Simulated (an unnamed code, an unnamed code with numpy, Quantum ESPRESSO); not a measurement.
# Quantum ESPRESSO and the unnamed code on the carriers of NaAgBr2 (invented, started as alpha-NaFeO2), part 4 of 4

Aim: do two plane-wave programs agree on the gap, masses and deformation potentials of NaAgBr2 (invented, started as alpha-NaFeO2)?

Quantum ESPRESSO 7.5 and the unnamed code; DFT PBEsol, scalar-relativistic, plane waves, GBRV ultrasoft pseudopotentials (the session's first sound run).

So far, gap on the ground-state mesh (eV): step 2 (ground state, Quantum ESPRESSO) 1.99; step 7 (bands over the whole zone, the unnamed code, PBEsol) 2.00. Also electron density-of-states mass at 300 K (m_e): step 5 (transport from the interpolated bands, Quantum ESPRESSO) 0.252.

## 8. Effective masses, the unnamed code

Level of this step: DFT PBEsol, scalar-relativistic, plane waves, PAW; PAW set soft_1 (unnamed code).

The input, input.yaml:

```yaml
crystal:
  lattice:
    - [2.0725931899, 1.1966122361, 6.568019842]
    - [-2.0725931899, 1.1966122361, 6.568019842]
    - [0.0, -2.3932244722, 6.568019842]
  atoms:
    - { symbol: Na, position: [0.0, 0.0, 0.0] }
    - { symbol: Ag, position: [0.5, 0.5, 0.5] }
    - { symbol: Br, position: [0.245311784, 0.245311784, 0.245311784] }
    - { symbol: Br, position: [0.754688216, 0.754688216, 0.754688216] }
kpoints:
  mp_grid: { grid: [9, 9, 9] }
hamiltonian:
  xc: pbesol
  pseudopotentials: { kind: paw, paw: { folder: soft_1 }, xc_functional: pbe }
scf:
  occupations: { method: gaussian, width: 0.01 }
  n_extra_bands: 10
output:
  eigenvalues: true
  eigenstates:
    kpoints:
      - [0.0, 0.0, 0.0]
      - [0.002638908, -0.002638908, 0.0]
      - [0.001523574, 0.001523574, -0.003047148]
      - [0.008362663, 0.008362663, 0.008362663]
      - [0.002943319, -0.00078866, -0.002154659]
      - [0.00078866, -0.002943319, 0.002154659]
      - [0.007779285, 0.004047306, 0.005913295]
      - [-0.004047306, -0.007779285, -0.005913295]
      [... 151 more points cut here ...]
checkpoint:
  read: start.run
  write: ck
  compress: false
  write_wavefunctions: false
  write_every: 100000
```

Started as:

```sh
> dft run input.yaml --threads 4 --pin off --max-ram 9216MiB --backend cpu --events-out ev --progress --plain --runs-dir out
```

Numbers of over 12 decimals in the logs are rounded to 6 here.

Log:

```text
[...]
Crystal: 4 atoms, lattice volume = 97.736 Å³
Basis set: ecut = 420 eV, 1887 PW (Γ), FFT grids on a1−a2, a2, −a2+a3
Bands: 31, of which v1, the nominal top of the filled ones, is band 21 counted from 1 (20 counted from 0)
Symmetry: 12 space group operations
[...]
k-points: 85 of 729
[...]
--- Band table (eV; the first three rows and the last of 85) ---
  k-point 0: bands = [... 17 lower, 3.8136, 3.9798, 5.0175, 5.0175, 7.1216, 9.5055, 12.6113, 12.6113, ... 6 higher]
  k-point 1: bands = [... 17 lower, 3.8393, 3.9117, 4.8502, 4.9685, 7.6457, 9.9337, 11.8382, 12.8505, ... 6 higher]
  k-point 2: bands = [... 17 lower, 3.6847, 3.7999, 4.6572, 4.8908, 8.6793, 10.5157, 11.4168, 13.1011, ... 6 higher]
  k-point 84: bands = [... 17 lower, 3.7111, 3.8755, 4.8312, 5.0849, 8.8819, 9.7308, 12.3362, 12.5320, ... 6 higher]
[key lines of the parts left out:]
SCF converged after 2 iterations
Free energy (F): -14474.755939 eV
Fermi energy:    6.122430 eV
```

It took 5.7 s on 4 threads of Arm Neoverse V2, shared host; peak memory 0.55 GiB.

This step gave:

```yaml
gap: 1.995 eV
least_direct_gap_at_the_extrema: 2.104 eV
```

Principal masses from central differences at 0.008 and 0.03 1/Å; none where several bands meet, where no mass tensor could be fitted or where the gap at the point is too small for a parabola. Band extrema:

```csv
band,point,k1,k2,k3,valleys in the zone,degeneracy,E - E_VBM (eV),direct gap there (eV),m1 (m_e),m2 (m_e),m3 (m_e),DOS mass of one valley (m_e),conductivity mass (m_e),non-parabolicity (1/eV)
conduction,Γ,0,0,0,1,1,1.995,2.104,0.249,0.25,0.254,0.251,0.251,-
valence,T,-0.5,-0.5,-0.5,1,2,0,3.516,-,-,-,-,-,-
valence,F,0,-0.5,-0.5,3,1,-0.0736,3.442,0.605,2.23,8.69,2.27,1.35,-
```

Cartesian directions of the cell. Directional masses, by row:

```csv
band,point,branch from the edge,offset from the edge (eV),m along 100 (m_e),m along 010 (m_e),m along 001 (m_e),m along 110 (m_e),m along 101 (m_e),m along 011 (m_e),m along 111 (m_e)
conduction,Γ,1,0,0.249,0.25,0.253,0.249,0.252,0.252,0.251
valence,T,1,0,3.05,3.07,3.57,3.07,3.29,3.28,3.22
valence,T,2,0,0.418,0.418,3.57,0.418,0.749,0.748,0.591
valence,F,1,0,1.96,0.774,2.15,4.5,2.37,1.24,4.09
valence,F,2,0.0225,1.45,1.71,0.778,1.37,0.577,0.715,0.591
```

The refined gap is 1.995 eV, within a few meV of the value on the ground-state mesh.

## 9. Transport from the interpolated bands, the unnamed code

This step: DFT PBEsol, scalar-relativistic, plane waves, PAW; PAW set soft_1 (unnamed code with numpy post-processing).

Numbers from this step:

```yaml
hole_density_of_states_mass_at_300_k: 4.32 m_e, all valleys
electron_density_of_states_mass_at_300_k: 0.254 m_e, all valleys; rough where light
gap_used: 1.995 eV
```

Mean of the diagonal. The Seebeck coefficient by n-type doping:

```csv
n-type doping (cm^-3),300 K (μV/K),600 K (μV/K),900 K (μV/K)
1.0e17,-514,-605,-660
1.0e18,-317,-408,-462
3.0e18,-228,-315,-368
1.0e19,-139,-217,-268
3.0e19,-77.3,-138,-182
1.0e20,-36.8,-72.3,-104
3.0e20,-19.6,-37.6,-56
1.0e21,-8.6,-18.3,-
```

Mean of the diagonal. Seebeck coefficient against p-type doping:

```csv
p-type doping (cm^-3),300 K (μV/K),600 K (μV/K),900 K (μV/K)
1.0e17,935,1053,1085
1.0e18,736,854,887
3.0e18,642,760,793
1.0e19,539,656,689
3.0e19,446,562,594
1.0e20,348,458,491
3.0e20,268,365,396
1.0e21,197,265,293
```

Settings: bands on 12×12×12 points, 1084 star functions (5 a point), sums on 81×81×81; no shift of the gap.

The thermal density-of-states mass of electrons, 0.25 mₑ, agrees with 0.25 mₑ from the curvature and the valley count.

## 10. Deformation potentials, the unnamed code

This step gave:

```
modulus for uniform scaling (Voigt)     : 32.5 GPa
conduction volume potential             : -3.421 eV, from the deepest semicore band
valence volume potential                : -1.791 eV, from the deepest semicore band
longitudinal constants                  : 48.3, 48.3, 40.6 GPa, along x, y and z of the run's Cartesian frame, ions relaxed
effective acoustic potentials           : 3.46, 2.06 eV, electrons and holes, as the scattering model takes them: the volume part, with a shear part where a uniaxial potential or b and d were obtained; below cubic symmetry the r.m.s. over the strain directions that were run, each counted once
bulk modulus                            : 32.2 GPa
volume deformation potential of the gap : -1.63 eV, dE_gap/dlnV
pressure coefficient of the gap         : 50.6 meV/GPa
```

Central differences at +-0.005; hydro per unit volume strain; mean over a degenerate set; potential at the nuclei: smooth potential under a Gaussian of 0.2 Å, mean over atoms; neither reference gives absolute potentials. Deformation, by row:

```csv
strain,band,point,kx (Å⁻¹),ky (Å⁻¹),kz (Å⁻¹),"dE/d(strain), from the electrostatic potential at the nuclei (eV)",the same from the deepest semicore band (eV),lowest branch less the mean (eV),highest branch less the mean (eV)
hydro,conduction,Γ,0,0,0,-,-3.421,-,-
hydro,valence,T,0,0,-0.478,-,-1.791,0,0
xx,conduction,Γ,0,0,0,-,-3.336,-,-
xx,valence,T,0,0,-0.478,-,-1.683,-1.358,1.358
zz,conduction,Γ,0,0,0,-,-3.574,-,-
zz,valence,T,0,0,-0.478,-,-1.942,0,0
```

One per cent more volume, by uniform scaling, moves the gap of 2.00 eV by -16 meV.

## 11. Zone-centre phonons and dielectric response, the unnamed code

The response to fields and displacements at Γ gives ε∞, the Born charges and the optical modes.

This step: DFT PBEsol, scalar-relativistic, plane waves, PAW; PAW set soft_1 (unnamed code).

input.yaml, the sections that differ from step 8:

```yaml
scf:
  occupations: { method: fixed }
output:
  eigenvalues: true
phonons:
  method: dfpt
  dielectric: true
  rigid_motions: translations
# crystal, kpoints, hamiltonian: as in step 8
# checkpoint: removed
```

Log:

```text
[...]
Crystal: 4 atoms, lattice volume = 97.736 Å³
Basis set: ecut = 420 eV, 1887 PW (Γ), exchange–correlation on 96×96×96 points (8 copies of the dense FFT grid, shifted against one another)
Bands: 26, of which v1, the nominal top of the filled ones, is band 21 counted from 1 (20 counted from 0)
Symmetry: 12 space group operations
k-points: 205 of 729 (irreducible under 2 space group operations, time reversal used)
[...]
SCF iter   1: F=—  HF=-14475.980065 eV  |F-HF|=—  |Δ(HF+E_count)|=         —  Δρ=5.28e-2  dr2=2.92e0  ethr=3.10e-3  ⟨swp⟩=4.3  Hψ=17660  notcnv=0  defer=557
[...]
SCF iter  11: F=-14474.755931 eV  HF=-14474.755931 eV  |F-HF|=5.46e-12  |Δ(HF+E_count)|=  2.09e-10  Δρ=1.53e-7  dr2=3.19e-11  ethr=1.00e-12  ⟨swp⟩=12.4  Hψ=34691  notcnv=0
SCF 1 converged in 11 iterations: F = -14474.755931 eV  dr2 = 3.19e-11
[...]
DFPT response loops at Γ: preconditioner auto → Resta (q_TF=auto, 2.370 Å⁻¹)  ε∞=5.5 (no band partly filled); β = 1.00, the filter's whole step (`scf.mixing.beta` (0.50) is not read by the response loops at its default; to damp them type it under 1.00, their step now; it binds the ground state too); Broyden in place of MSR1
── the response to a field inside a basis, on 10×10×10 k-points: an SCF that follows is theirs, and a resumed run solves both again ──
Bands: 22, of which v1, the nominal top of the filled ones, is band 21 counted from 1 (20 counted from 0)
k-points: 110 of 1000
[...]
Eigensolver: Dense (110 Hₖ)
SCF iter   1: F=—  HF=-14474.743544 eV  |F-HF|=—  |Δ(HF+E_count)|=         —  Δρ=1.87e-4  dr2=4.15e-6  ethr=1.00e-1
[...]
SCF iter   4: F=-14474.743555 eV  HF=-14474.743555 eV  |F-HF|=9.47e-9  |Δ(HF+E_count)|=   2.72e-8  Δρ=2.87e-6  dr2=6.12e-9  ethr=5.14e-10
SCF 1 converged in 4 iterations: F = -14474.743555 eV  dr2 = 6.12e-9
[...]
SCF converged after 11 iterations
Free energy (F): -14474.755931 eV
[...]
Internal energy: -14474.755931 eV  (E = F + TS)
E sigma→0 (E₀):  -14474.755931 eV
Fermi energy:    5.123216 eV
[...]
--- Band table (eV; the first three rows and the last of 205) ---
  k-point 0: bands = [... 17 lower, 3.8136, 3.9798, 5.0175, 5.0175, 7.1216, 9.5054, 12.6113, 12.6113, ... 1 higher]
  k-point 1: bands = [... 17 lower, 3.8393, 3.9117, 4.8502, 4.9685, 7.6457, 9.9337, 11.8382, 12.8505, ... 1 higher]
  k-point 2: bands = [... 17 lower, 3.6847, 3.7999, 4.6572, 4.8908, 8.6793, 10.5156, 11.4167, 13.1010, ... 1 higher]
  k-point 204: bands = [... 17 lower, 3.7111, 3.8755, 4.8312, 5.0849, 8.8819, 9.7308, 12.3361, 12.5320, ... 1 higher]
--- Phonons (Γ-DFPT): 6 representative perturbations + reference, on 205 of 729 k-points (Σ response iterations 20) ---
  k mesh reduced under 2 symmetry operations, with k and −k counted as one. Each operation leaves every solved perturbation unchanged. A smaller set is not considered because the run solves the response to a homogeneous field
  ASR residual: 7.933e-5 → 0.000e0 eV/Å²; symmetrization residual: 5.126e-6 eV/Å²
  ASR residual per site (eV/Å²): 1.37e-5 2.34e-5 7.93e-5 7.93e-5
  Γ frequencies (cm⁻¹): 0.00 0.00 0.00 61.54 61.54 74.07 74.07 81.30 120.80 132.98 132.98 156.23
  ε∞ (high-frequency dielectric tensor):
        4.286037     0.000000     0.000000
        0.000000     4.286037     0.000000
        0.000000     0.000000     3.913228
  ε⁰ (static dielectric tensor: ions relaxed, cell fixed):
        9.609768     0.000000    -0.000000
        0.000000     9.609768     0.000000
       -0.000000     0.000000     9.298850
  ε⁰ − ε∞ (ionic part):
        5.323731     0.000000    -0.000000
        0.000000     5.323731     0.000000
       -0.000000     0.000000     5.385622
  softest optical mode at Γ: 61.54 cm⁻¹; the repairs (sum rule, projections) moved no ω² at Γ by more than (1.00 cm⁻¹)²
  Born effective charges Z* (e; rows j = field, columns β = displacement):
    site 0:
         1.14966    0.00000    0.00000
         0.00000    1.14966    0.00000
         0.00000    0.00000    1.45207
    site 1:
         1.49258    0.00000    0.00000
         0.00000    1.49258    0.00000
         0.00000    0.00000    1.00559
    site 2:
        -1.32112   -0.00000   -0.00000
        -0.00000   -1.32112   -0.00000
        -0.00000   -0.00000   -1.22883
    site 3:
        -1.32112   -0.00000   -0.00000
        -0.00000   -1.32112   -0.00000
        -0.00000   -0.00000   -1.22883
  Z* charge neutrality: 3.449e-3 e pre-enforcement
  solved inside a basis spanned on kpoints, on 10×10×10 k-points, its susceptibility summed on 14×14×14: ε∞ is read to err by 1.2e-2, Z* by 2.2e-2 e (field_mesh: kpoints solves on kpoints); Z* is corrected for what the basis lacks
  optical modes at Γ without the LO–TO term, one row a degenerate level:
      ω (cm⁻¹)  modes    IR ((D/Å)²/amu)
         61.54      2             0.0000
         74.07      2             1.3525
         81.30      1             1.0469
        120.80      1             0.0000
        132.98      2             4.2690
        156.23      1             2.1573
  optical modes at Γ + LO–TO along q̂ = [1.0000, 0.0000, 0.0000]:
      ω (cm⁻¹)  modes    IR ((D/Å)²/amu)
         61.54      2             0.0000
         74.07      1             0.6762
         81.30      1             1.0469
         84.73      1             0.1510
        120.80      1             0.0000
        132.98      1             2.1345
        156.23      1             2.1573
        174.08      1             2.6597
  optical modes at Γ + LO–TO along q̂ = [0.0000, 1.0000, 0.0000]:
      ω (cm⁻¹)  modes    IR ((D/Å)²/amu)
         61.54      2             0.0000
         74.07      1             0.6762
         81.30      1             1.0469
         84.73      1             0.1510
        120.80      1             0.0000
        132.98      1             2.1345
        156.23      1             2.1573
        174.08      1             2.6597
  optical modes at Γ + LO–TO along q̂ = [0.0000, 0.0000, 1.0000]:
      ω (cm⁻¹)  modes    IR ((D/Å)²/amu)
         61.54      2             0.0000
         74.07      2             1.3525
         99.04      1             0.2863
        120.80      1             0.0000
        132.98      2             4.2690
        197.67      1             2.9179
```

Run time: 3.5 min. Hardware: 4 threads; peak memory 2.3 GiB; 13 min of CPU time.

The column dr2 measures how far the density is from self-consistency, as an energy; F and HF (Harris–Foulkes) agree once it is small.

Numbers from this step:

```
VBM k       : 0.4444, 0.4444, 0.4444
CBM k       : 0, 0, 0
point group : -3m
```

ε∞:

```
4.29 0.00 0.00
0.00 4.29 0.00
0.00 0.00 3.91
```

ε₀ (ions relaxed, fixed cell):

```
9.61 0.00 0.00
0.00 9.61 0.00
0.00 0.00 9.30
```

Born charge (rows field, columns displacement) (e), principal values of the symmetric part by kind of site:

```csv
atom,atoms with these values,low,middle,high,mean
Na1,1,1.15,1.15,1.45,1.25
Ag2,1,1.01,1.49,1.49,1.33
Br3,2,-1.32,-1.32,-1.23,-1.29
```

In full for Ag2:

```
1.49 0.00 0.00
0.00 1.49 0.00
0.00 0.00 1.01
```

The ions raise the dielectric constant from 4.16 to 9.51, as means over the axes. At Γ itself the modes leave out the LO-TO term; with it the longitudinal polar modes lie above their transverse partners.

## 12. What came out

```json
{
  "gap": "1.99 (Quantum ESPRESSO), 2.00 (unnamed code) eV",
  "electron conductivity mass": "0.25 (Quantum ESPRESSO), 0.251 (unnamed code) mₑ",
  "Seebeck, n-type 1e19 cm⁻³, 300 K": "-139 (Quantum ESPRESSO), -139 (unnamed code) µV/K",
  "Seebeck, p-type 1e19 cm⁻³, 300 K": "538 (Quantum ESPRESSO), 539 (unnamed code) µV/K",
  "volume deformation potential of the gap": "-1.62 (Quantum ESPRESSO), -1.63 (unnamed code) eV",
  "pressure coefficient of the gap": "49.6 (Quantum ESPRESSO), 50.6 (unnamed code) meV/GPa",
  "bulk modulus": "32.5 (Quantum ESPRESSO), 32.2 (unnamed code) GPa"
}
```

What this shows: The gaps differ by 2 meV. Among the quantities of the table that exceed 0.2 in their units, and the masses, the largest relative difference is in the pressure coefficient of the gap (2.0 %), and the median over these 7 is 0.5 %. The programs use different potentials, which explains part of the differences. Potentials of a single edge depend on each program's reference level, so only differences of edges are ranked here. The runs shown took, of CPU time, 14 min in the unnamed code, on shared hosts. The structure was relaxed in Quantum ESPRESSO beforehand. The strained runs behind the potentials are not shown. Semilocal functionals usually give gaps that are too small, and light masses that are too light along with them. Spin–orbit coupling is left out, which can shift and split bands of the heavier elements. The structure was built on a prototype and is not known to exist; its stability against other structures was not tested. The PAW files were made for PBE, whichever functional acts on the valence electrons.

[Launcher and loader lines and one remark on files are left out of these logs.]

[Logs are printed without paths, hosts, clocks, repeated set-up lines and the standing remarks that a program may print on its own settings, such as how far it seeks lower states.]

[Hosts, paths, dates, database ids (printed as entryN), source tags and the programs' standing remarks are cut or masked in the printed files.]
